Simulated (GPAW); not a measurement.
## VSi2N4 monolayer in an electric field

How does VSi2N4 monolayer screen a perpendicular field?

Method: GPAW, PAW setups; layer in a repeated cell with vacuum, relaxation of atoms and in-plane cell, in the first sound run; inputs show where later runs differ, in GPAW 26.7.0.

## (1) Set-up

The cell holds 7 atoms: 4 N, 2 Si and 1 V. Its edges and angles: a = 2.920 Å, b = 2.920 Å, c = 20.831 Å, α = 90.0°, β = 90.0°, γ = 120.0°. Vacuum lies along c.

## (2) Relaxation

The atoms are relaxed first, since the surface dipole, and with it the work function, follows the positions of the outer layers.

Contents of run.py:

```python
import json
import numpy as np
from ase import Atoms
from ase.filters import FrechetCellFilter
from ase.optimize import BFGS
from gpaw import GPAW, PW

slab = Atoms(
    ['N', 'Si', 'N', 'V', 'N', 'Si', 'N'],
    positions=[
        [0.00000, 0.00000, 7.00000],
        [-0.00000, 1.68586, 7.46943],
        [-0.00000, 1.68586, 9.21943],
        [0.00000, 0.00000, 10.41541],
        [-0.00000, 1.68586, 11.61138],
        [-0.00000, 1.68586, 13.36138],
        [0.00000, 0.00000, 13.83081]],
    cell=[[2.92, 0.0, 0.0], [-1.46, 2.52879, 0.0], [0.0, 0.0, 20.8308]],
    pbc=[True, True, True],
    magmoms=[0.0, 0.0, 0.0, 1.0, 0.0, 0.0, 0.0])

slab.calc = GPAW(mode=PW(600), xc='PBE', kpts={'size': (12, 12, 1), 'gamma': True},
                 occupations={'name': 'fermi-dirac', 'width': 0.05}, nbands='200%',
                 convergence={'density': 1e-05}, maxiter=200,
                 symmetry={'tolerance': 1e-3}, txt='slab.txt')
result = {}
# The in-plane cell is free; stress needs a cell that repeats along all three vectors
path = []
opt = BFGS(FrechetCellFilter(slab, mask=[1, 1, 0, 0, 0, 1]), maxstep=0.2)
opt.attach(lambda: path.append((slab.get_potential_energy(), slab.positions.tolist(), slab.get_forces().tolist())))
result['relaxed'] = bool(opt.run(fmax=0.02, steps=45))
result['path'] = path
result['cell'] = slab.cell.tolist()
print('in-plane lattice', slab.cell.cellpar().round(4)[[0, 1, 5]])
energy = slab.get_potential_energy()
fermi = slab.calc.get_fermi_level()
v = slab.calc.get_electrostatic_potential().mean((0, 1)) - fermi
n = slab.calc.get_pseudo_density().mean((0, 1))
L = slab.cell[2, 2]
z = np.arange(len(v)) * L / len(v)
low, high = slab.positions[:, 2].min(), slab.positions[:, 2].max()
below, above = np.interp([low - 4.8, high + 4.8], z, v)
slopes = [np.interp(x, z, np.gradient(v, z)) for x in (low - 4.8, high + 4.8)]
eps = np.array([[slab.calc.get_eigenvalues(k, s) for k in range(len(slab.calc.get_ibz_k_points()))]
                for s in range(slab.calc.get_number_of_spins())]) - fermi
top, bottom = eps[eps < 0].max(), eps[eps > 0].min()
dipole = slab.get_dipole_moment()[2]
print(f'energy {energy:.4f} eV, Fermi level {fermi:.4f} eV, dipole {dipole:.5f} e A')
print(f'potential 4.8 A off the faces, from the Fermi level: lower {below:.4f} eV, upper {above:.4f} eV')
print(f'slope of the potential there: lower {slopes[0]:.5f}, upper {slopes[1]:.5f} eV/A')
print(f'nearest levels on the mesh: {top:.4f} and {bottom:.4f} eV')
print('magnetic moment', round(slab.get_magnetic_moment(), 3))
result.update(energy=energy, fermi=fermi, dipole=dipole, below=below, above=above, slopes=slopes, edges=[top, bottom],
              z=z.tolist(), v=v.tolist(), n=n.tolist(), positions=slab.positions.tolist(),
              forces=slab.get_forces(apply_constraint=False).tolist(), moments=slab.get_magnetic_moments().tolist())
json.dump(result, open('result.json', 'w'))
```

Started as:

```bash
$ OMP_NUM_THREADS=1 OPENBLAS_NUM_THREADS=1 python run.py
```

Output:

```text
Step          Energy          fmax
BFGS:    0      -58.377412        1.038020
BFGS:    1      -58.434114        0.732656
BFGS:    2      -58.472571        0.608911
BFGS:    3      -58.472459        0.524743
BFGS:    4      -58.442248        0.239618
BFGS:    5      -58.436629        0.113947
BFGS:    6      -58.437384        0.092385
BFGS:    7      -58.438444        0.103984
BFGS:    8      -58.440034        0.079807
BFGS:    9      -58.440020        0.032280
BFGS:   10      -58.439859        0.006438
in-plane lattice [  2.8582   2.8582 120.    ]
energy -58.4380 eV, Fermi level 1.0734 eV, dipole 0.00018 e A
potential 4.8 A off the faces, from the Fermi level: lower 5.6032 eV, upper 5.6022 eV
slope of the potential there: lower -0.00036, upper 0.00083 eV/A
nearest levels on the mesh: -0.0109 and 0.1505 eV
magnetic moment 0.979
```

Elapsed: 30 min, on 1 thread of Arm Neoverse V2, shared host; peak memory 0.69 GiB.

Numbers from this step:

- dipole along the normal: 1.83e-4 e·Å
- levels nearest the Fermi level on the mesh: -0.01094, 0.1505 eV from the Fermi level
- site moments: 0.001255, 0.006898, -0.02400, 0.8961, -0.02400, 0.006898, 0.001255 μB
- sum of the site moments: 0.8644 μB

The electrostatic potential energy of an electron (without an applied field's), less the Fermi level, planar mean oscillates, so the rows of the table below give means over windows of 1.04 Å about each position, cut where the curve ends. Its maxima inside the range that stand out by 2 % of the span (Å: eV): 8.6: 0.0807, 9.6: -7.05, 11.2: -7.05, 12.2: 0.0790. Its minima: 7.0: -23.1, 9.3: -12.9, 10.4: -19.2, 11.5: -12.9, 13.8: -23.1.

Electrostatic potential energy of an electron (without an applied field's), less the Fermi level, planar mean against z; means over each step:

```csv
z (Å),"electrostatic potential energy of an electron (without an applied field's), less the Fermi level, planar mean (eV)"
0.52,5.60
1.56,5.60
2.60,5.60
3.64,5.60
4.68,5.57
5.72,4.50
6.76,-13.1
7.80,-13.4
8.84,-4.83
9.88,-11.6
10.92,-11.8
11.96,-5.12
13.00,-12.8
14.04,-13.8
15.08,4.37
16.12,5.56
17.16,5.60
18.20,5.60
19.24,5.60
20.28,5.60
```

Pseudo valence density, planar mean against z:

```csv
z (Å),"pseudo valence density, planar mean (e/Å³)"
4.0,1.4e-4
4.5,7.3e-4
5.0,0.00384
5.5,0.0209
6.0,0.116
6.5,0.532
7.0,0.904
7.5,0.504
8.0,0.264
8.5,0.305
9.0,0.660
9.5,0.751
10.0,1.01
10.5,1.95
11.0,0.727
11.5,0.779
12.0,0.524
12.5,0.260
13.0,0.304
13.5,0.692
14.0,0.860
14.5,0.338
15.0,0.0651
15.5,0.0117
16.0,0.00217
16.5,4.1e-4
17.0,8.1e-5
```

Site moment by atom:

```csv
atom,site moment (μB)
N1,0.001
Si2,0.007
N3,-0.024
V4,0.896
N5,-0.024
Si6,0.007
N7,0.001
```

The relaxation lowered the energy of the cell by 0.0611 eV (energies extrapolated to zero smearing; the optimiser's log prints free energies). The largest force left on a free atom is 0.0064 eV/Å.

## (3) Plane waves, PBE

With the geometry fixed, the planar mean of the potential gives the vacuum level on each side.

This step: GPAW, PAW setups; slab in vacuum (GPAW 26.7.0).

The cell differs from the one that the last finished run ended in (c 20.831 → 20.982 Å).

Contents of run.py:

```python
import json
import numpy as np
from ase import Atoms
from gpaw import GPAW, PW

slab = Atoms(
    ['N', 'Si', 'N', 'V', 'N', 'Si', 'N'],
    positions=[
        [-0.00000, 0.00000, 7.00000],
        [-0.00000, 1.65015, 7.55160],
        [0.00000, 1.65015, 9.31356],
        [-0.00000, -0.00000, 10.49093],
        [0.00000, 1.65015, 11.66828],
        [0.00000, 1.65015, 13.43025],
        [0.00000, 0.00000, 13.98185]],
    cell=[[2.85816, -0.0, 0.0], [-1.42908, 2.47523, 0.0], [0.0, 0.0, 20.9818]],
    pbc=[True, True, False],
    magmoms=[0.0, 0.0, 0.0, 1.0, 0.0, 0.0, 0.0])

slab.calc = GPAW(mode=PW(500), xc='PBE', kpts={'size': (12, 12, 1), 'gamma': True},
                 occupations={'name': 'fermi-dirac', 'width': 0.05}, nbands='200%',
                 convergence={'density': 1e-05}, maxiter=200,
                 poissonsolver={'dipolelayer': 'xy'},
                 symmetry={'tolerance': 1e-3}, txt='slab.txt')
result = {}
energy = slab.get_potential_energy()
fermi = slab.calc.get_fermi_level()
v = slab.calc.get_electrostatic_potential().mean((0, 1)) - fermi
n = slab.calc.get_pseudo_density().mean((0, 1))
L = slab.cell[2, 2]
z = np.arange(len(v)) * L / len(v)
low, high = slab.positions[:, 2].min(), slab.positions[:, 2].max()
below, above = np.interp([low - 4.8, high + 4.8], z, v)
slopes = [np.interp(x, z, np.gradient(v, z)) for x in (low - 4.8, high + 4.8)]
eps = np.array([[slab.calc.get_eigenvalues(k, s) for k in range(len(slab.calc.get_ibz_k_points()))]
                for s in range(slab.calc.get_number_of_spins())]) - fermi
top, bottom = eps[eps < 0].max(), eps[eps > 0].min()
dipole = slab.get_dipole_moment()[2]
print(f'energy {energy:.4f} eV, Fermi level {fermi:.4f} eV, dipole {dipole:.5f} e A')
print(f'potential 4.8 A off the faces, from the Fermi level: lower {below:.4f} eV, upper {above:.4f} eV')
print(f'slope of the potential there: lower {slopes[0]:.5f}, upper {slopes[1]:.5f} eV/A')
print(f'nearest levels on the mesh: {top:.4f} and {bottom:.4f} eV')
print('magnetic moment', round(slab.get_magnetic_moment(), 3))
result.update(energy=energy, fermi=fermi, dipole=dipole, below=below, above=above, slopes=slopes, edges=[top, bottom],
              z=z.tolist(), v=v.tolist(), n=n.tolist(), positions=slab.positions.tolist(),
              forces=slab.get_forces(apply_constraint=False).tolist(), moments=slab.get_magnetic_moments().tolist())
json.dump(result, open('result.json', 'w'))
```

Output:

```text
energy -56.6883 eV, Fermi level 1.0545 eV, dipole 0.00082 e A
potential 4.8 A off the faces, from the Fermi level: lower 5.5897 eV, upper 5.5690 eV
slope of the potential there: lower -0.00165, upper 0.00165 eV/A
nearest levels on the mesh: -0.0067 and 0.1459 eV
magnetic moment 0.978
```

Run time: 2.2 min. Hardware: 1 thread; peak memory 0.31 GiB.

This step gave:

```yaml
dipole_along_the_normal: 8.17e-4 e·Å
levels_nearest_the_fermi_level_on_the_mesh: -0.006748, 0.1459 eV from the Fermi level
upper_work_function: 5.569 eV
lower_work_function: 5.590 eV
site_moments: 0.001225, 0.006915, -0.02374, 0.8940, -0.02374, 0.006915, 0.001225 μB
sum_of_the_site_moments: 0.8629 μB
```

The electrostatic potential energy of an electron (without an applied field's), less the Fermi level, planar mean oscillates, so the rows of the table below give means over windows of 1.12 Å about each position, cut where the curve ends. Its maxima inside the range that stand out by 2 % of the span (Å: eV): 8.6: 0.0293, 9.7: -6.98, 11.2: -6.98, 12.4: 0.0204. Its minima: 7.1: -23.2, 9.4: -12.9, 10.5: -19.2, 11.6: -12.9, 13.9: -23.2.

Table of electrostatic potential energy of an electron (without an applied field's), less the Fermi level, planar mean by z; means over each step:

z (Å), electrostatic potential energy of an electron (without an applied field's), less the Fermi level, planar mean (eV) and a bar from the least value:
```
     0.56        5.6 ##############################
     1.68        5.6 ##############################
     2.80        5.6 ##############################
     3.92        5.6 ##############################
     5.04        5.5 ##############################
     6.16        1.5 #########################
     7.28      -19.8 
     8.40       -4.3 ##################
     9.52       -9.1 #############
    10.64      -14.3 ######
    11.76       -7.1 ###############
    12.88       -8.9 #############
    14.00      -16.0 #####
    15.12        4.1 ############################
    16.24        5.5 ##############################
    17.36        5.6 ##############################
    18.48        5.6 ##############################
    19.60        5.6 ##############################
    20.72        5.6 ##############################
```

The pseudo valence density, planar mean by z:

```csv
z (Å),"pseudo valence density, planar mean (e/Å³)"
4,1.2e-4
5,0.00308
6,0.0872
7,0.890
8,0.282
9,0.606
10,0.854
11,0.818
12,0.592
13,0.287
14,0.886
15,0.0823
16,0.00291
17,1.1e-4
```

Force by atom:

```csv
atom,x (eV/Å),y (eV/Å),z (eV/Å),size
N1,0.000,0.000,-0.194,0.194
Si2,0.000,0.000,0.040,0.040
N3,0.000,0.000,0.101,0.101
V4,0.000,0.000,0.000,0.000
N5,0.000,0.000,-0.101,0.101
Si6,0.000,0.000,-0.040,0.040
N7,0.000,0.000,0.194,0.194
```

The potential is flat to 0.002 eV/Å where it is read, so the vacuum is wide enough.

## (4) In a field

A uniform field along the normal polarises the slab; the atoms stay fixed, so this is the electronic response alone.

run.py, as its differences from that of step 3:

```diff
@@ -4,2 +4,3 @@
 from gpaw import GPAW, PW
+from gpaw.external import ConstantElectricField
 
@@ -23,2 +24,3 @@
                  poissonsolver={'dipolelayer': 'xy'},
+                 external=ConstantElectricField(-0.2, [0, 0, 1]),
                  symmetry={'tolerance': 1e-3}, txt='slab.txt')
```

Output:

```text
energy -56.6946 eV, Fermi level 1.0539 eV, dipole -0.06188 e A
potential 4.8 A off the faces, from the Fermi level: lower 4.7893 eV, upper 6.3720 eV
slope of the potential there: lower -0.00163, upper 0.00165 eV/A
nearest levels on the mesh: -0.0066 and 0.1456 eV
magnetic moment 0.978
```

The job ended after 8.1 min (1 thread; peak memory 0.7 GiB).

This step gave:

- dipole along the normal: -0.06188 e·Å
- levels nearest the Fermi level on the mesh: -0.006647, 0.1456 eV from the Fermi level
- site moments: 0.001314, 0.006965, -0.02366, 0.8940, -0.02381, 0.006862, 0.001146 μB
- sum of the site moments: 0.8628 μB
- potential below the slab, the applied field's own ramp left out: 4.789 eV from the Fermi level
- potential above the slab, the applied field's own ramp left out: 6.372 eV from the Fermi level

The electrostatic potential energy of an electron (without an applied field's), less the Fermi level, planar mean oscillates, so the rows of the table below give means over windows of 1.12 Å about each position, cut where the curve ends. Its maxima inside the range that stand out by 2 % of the span (Å: eV): 8.6: -0.323, 9.7: -7.12, 11.2: -6.84, 12.4: 0.372. Its minima: 7.1: -23.8, 9.4: -13.1, 10.5: -19.2, 11.6: -12.7, 13.9: -22.6.

Table of electrostatic potential energy of an electron (without an applied field's), less the Fermi level, planar mean by z; means over each step:

z (Å), electrostatic potential energy of an electron (without an applied field's), less the Fermi level, planar mean (eV) and a bar from the least value:
```
     0.56        4.9 ############################
     1.68        4.8 ############################
     2.80        4.8 ############################
     3.92        4.8 ############################
     5.04        4.7 ############################
     6.16        0.8 ########################
     7.28      -20.4 
     8.40       -4.7 ##################
     9.52       -9.3 ############
    10.64      -14.3 #######
    11.76       -6.8 ###############
    12.88       -8.5 #############
    14.00      -15.3 ######
    15.12        4.8 ############################
    16.24        6.3 ##############################
    17.36        6.4 ##############################
    18.48        6.4 ##############################
    19.60        6.4 ##############################
    20.72        6.3 ##############################
```

Force by atom:

```csv
atom,x (eV/Å),y (eV/Å),z (eV/Å),size
N1,0.000,0.000,-0.122,0.122
Si2,0.000,0.000,-0.078,0.078
N3,0.000,0.000,0.166,0.166
V4,0.000,0.000,-0.034,0.034
N5,0.000,0.000,-0.035,0.035
Si6,0.000,0.000,-0.157,0.157
N7,0.000,0.000,0.267,0.267
```

The dipole is now -0.0619 e Å, against 8.2e-4 in the run without a field.

## (5) Field on

run.py, as its differences from that of step 4:

```diff
@@ -24,3 +24,3 @@
                  poissonsolver={'dipolelayer': 'xy'},
-                 external=ConstantElectricField(-0.2, [0, 0, 1]),
+                 external=ConstantElectricField(-0.1, [0, 0, 1]),
                  symmetry={'tolerance': 1e-3}, txt='slab.txt')
```

Output:

```text
energy -56.6899 eV, Fermi level 1.0544 eV, dipole -0.03093 e A
potential 4.8 A off the faces, from the Fermi level: lower 5.1841 eV, upper 5.9751 eV
slope of the potential there: lower -0.00164, upper 0.00165 eV/A
nearest levels on the mesh: -0.0067 and 0.1457 eV
magnetic moment 0.978
```

It took 8.1 min on 1 thread; peak memory 0.7 GiB.

This step gave:

```yaml
dipole_along_the_normal: -0.03093 e·Å
levels_nearest_the_fermi_level_on_the_mesh: -0.006732, 0.1457 eV from the Fermi level
site_moments: 0.001268, 0.006938, -0.02370, 0.8941, -0.02377, 0.006888, 0.001183 μB
sum_of_the_site_moments: 0.8629 μB
potential_below_the_slab_the_applied_field_s_own_ramp_left_out: 5.184 eV from the Fermi level
potential_above_the_slab_the_applied_field_s_own_ramp_left_out: 5.975 eV from the Fermi level
```

The electrostatic potential energy of an electron (without an applied field's), less the Fermi level, planar mean oscillates, so the rows of the table below give means over windows of 1.12 Å about each position, cut where the curve ends. Its maxima inside the range that stand out by 2 % of the span (Å: eV): 8.6: -0.149, 9.7: -7.05, 11.2: -6.91, 12.4: 0.199. Its minima: 7.1: -23.5, 9.4: -13.0, 10.5: -19.2, 11.6: -12.8, 13.9: -22.9.

Table of electrostatic potential energy of an electron (without an applied field's), less the Fermi level, planar mean by z; means over each step:

```csv
z (Å),"electrostatic potential energy of an electron (without an applied field's), less the Fermi level, planar mean (eV)"
0.56,5.25
1.68,5.18
2.80,5.18
3.92,5.18
5.04,5.09
6.16,1.17
7.28,-20.1
8.40,-4.47
9.52,-9.24
10.64,-14.3
11.76,-6.96
12.88,-8.72
14.00,-15.7
15.12,4.45
16.24,5.93
17.36,5.97
18.48,5.97
19.60,5.98
20.72,5.92
```

Force by atom:

```csv
atom,x (eV/Å),y (eV/Å),z (eV/Å),size
N1,0.000,0.000,-0.158,0.158
Si2,0.000,0.000,-0.019,0.019
N3,0.000,0.000,0.134,0.134
V4,0.000,0.000,-0.017,0.017
N5,0.000,0.000,-0.068,0.068
Si6,0.000,0.000,-0.099,0.099
N7,0.000,0.000,0.230,0.230
```

The dipole is now -0.0309 e Å, against 8.2e-4 in the run without a field.

## (6) In a field

run.py, as its differences from that of step 5:

```diff
@@ -24,3 +24,3 @@
                  poissonsolver={'dipolelayer': 'xy'},
-                 external=ConstantElectricField(-0.1, [0, 0, 1]),
+                 external=ConstantElectricField(-0.05, [0, 0, 1]),
                  symmetry={'tolerance': 1e-3}, txt='slab.txt')
```

Output:

```text
energy -56.6888 eV, Fermi level 1.0544 eV, dipole -0.01545 e A
potential 4.8 A off the faces, from the Fermi level: lower 5.3819 eV, upper 5.7771 eV
slope of the potential there: lower -0.00164, upper 0.00165 eV/A
nearest levels on the mesh: -0.0067 and 0.1457 eV
magnetic moment 0.978
```

Wall time 8.1 min (1 thread); peak memory 0.7 GiB.

The electrostatic potential energy of an electron (without an applied field's), less the Fermi level, planar mean oscillates, so the rows of the table below give means over windows of 1.12 Å about each position, cut where the curve ends. Its maxima inside the range that stand out by 2 % of the span (Å: eV): 8.6: -0.0619, 9.7: -7.02, 11.2: -6.95, 12.4: 0.112. Its minima: 7.1: -23.3, 9.4: -12.9, 10.5: -19.2, 11.6: -12.8, 13.9: -23.0.

Electrostatic potential energy of an electron (without an applied field's), less the Fermi level, planar mean against z; means over each step:

```csv
z (Å),"electrostatic potential energy of an electron (without an applied field's), less the Fermi level, planar mean (eV)"
0.56,5.42
1.68,5.38
2.80,5.38
3.92,5.38
5.04,5.28
6.16,1.35
7.28,-20.0
8.40,-4.37
9.52,-9.19
10.64,-14.3
11.76,-7.02
12.88,-8.83
14.00,-15.8
15.12,4.27
16.24,5.74
17.36,5.77
18.48,5.78
19.60,5.78
20.72,5.75
```

## (7) Field on

run.py, as its differences from that of step 6:

```diff
@@ -24,3 +24,3 @@
                  poissonsolver={'dipolelayer': 'xy'},
-                 external=ConstantElectricField(-0.05, [0, 0, 1]),
+                 external=ConstantElectricField(0.05, [0, 0, 1]),
                  symmetry={'tolerance': 1e-3}, txt='slab.txt')
```

Output:

```text
energy -56.6888 eV, Fermi level 1.0545 eV, dipole 0.01549 e A
potential 4.8 A off the faces, from the Fermi level: lower 5.7775 eV, upper 5.3813 eV
slope of the potential there: lower -0.00164, upper 0.00164 eV/A
nearest levels on the mesh: -0.0067 and 0.1457 eV
magnetic moment 0.978
```

Wall time 7.7 min (1 thread); peak memory 0.7 GiB.

The electrostatic potential energy of an electron (without an applied field's), less the Fermi level, planar mean oscillates, so the rows of the table below give means over windows of 1.12 Å about each position, cut where the curve ends. Its maxima inside the range that stand out by 2 % of the span (Å: eV): 8.6: 0.112, 9.7: -6.95, 11.2: -7.02, 12.4: -0.0622. Its minima: 7.1: -23.0, 9.4: -12.8, 10.5: -19.2, 11.6: -12.9, 13.9: -23.3.

Electrostatic potential energy of an electron (without an applied field's), less the Fermi level, planar mean against z; means over each step:

z (Å), electrostatic potential energy of an electron (without an applied field's), less the Fermi level, planar mean (eV) and a bar from the least value:
```
     0.56        5.7 ##############################
     1.68        5.8 ##############################
     2.80        5.8 ##############################
     3.92        5.8 ##############################
     5.04        5.7 ##############################
     6.16        1.7 #########################
     7.28      -19.7 
     8.40       -4.2 ##################
     9.52       -9.1 ############
    10.64      -14.3 ######
    11.76       -7.1 ###############
    12.88       -9.0 #############
    14.00      -16.1 ####
    15.12        3.9 ############################
    16.24        5.3 #############################
    17.36        5.4 ##############################
    18.48        5.4 ##############################
    19.60        5.4 ##############################
    20.72        5.4 ##############################
```

(Continued in part 2 of 2.)

[Logs are printed without paths, hosts, clocks, repeated set-up lines and the standing remarks that a program may print on its own settings, such as how far it seeks lower states.]

[Hosts, paths, dates, database ids (printed as entryN), source tags and the programs' standing remarks are cut or masked in the printed files.]
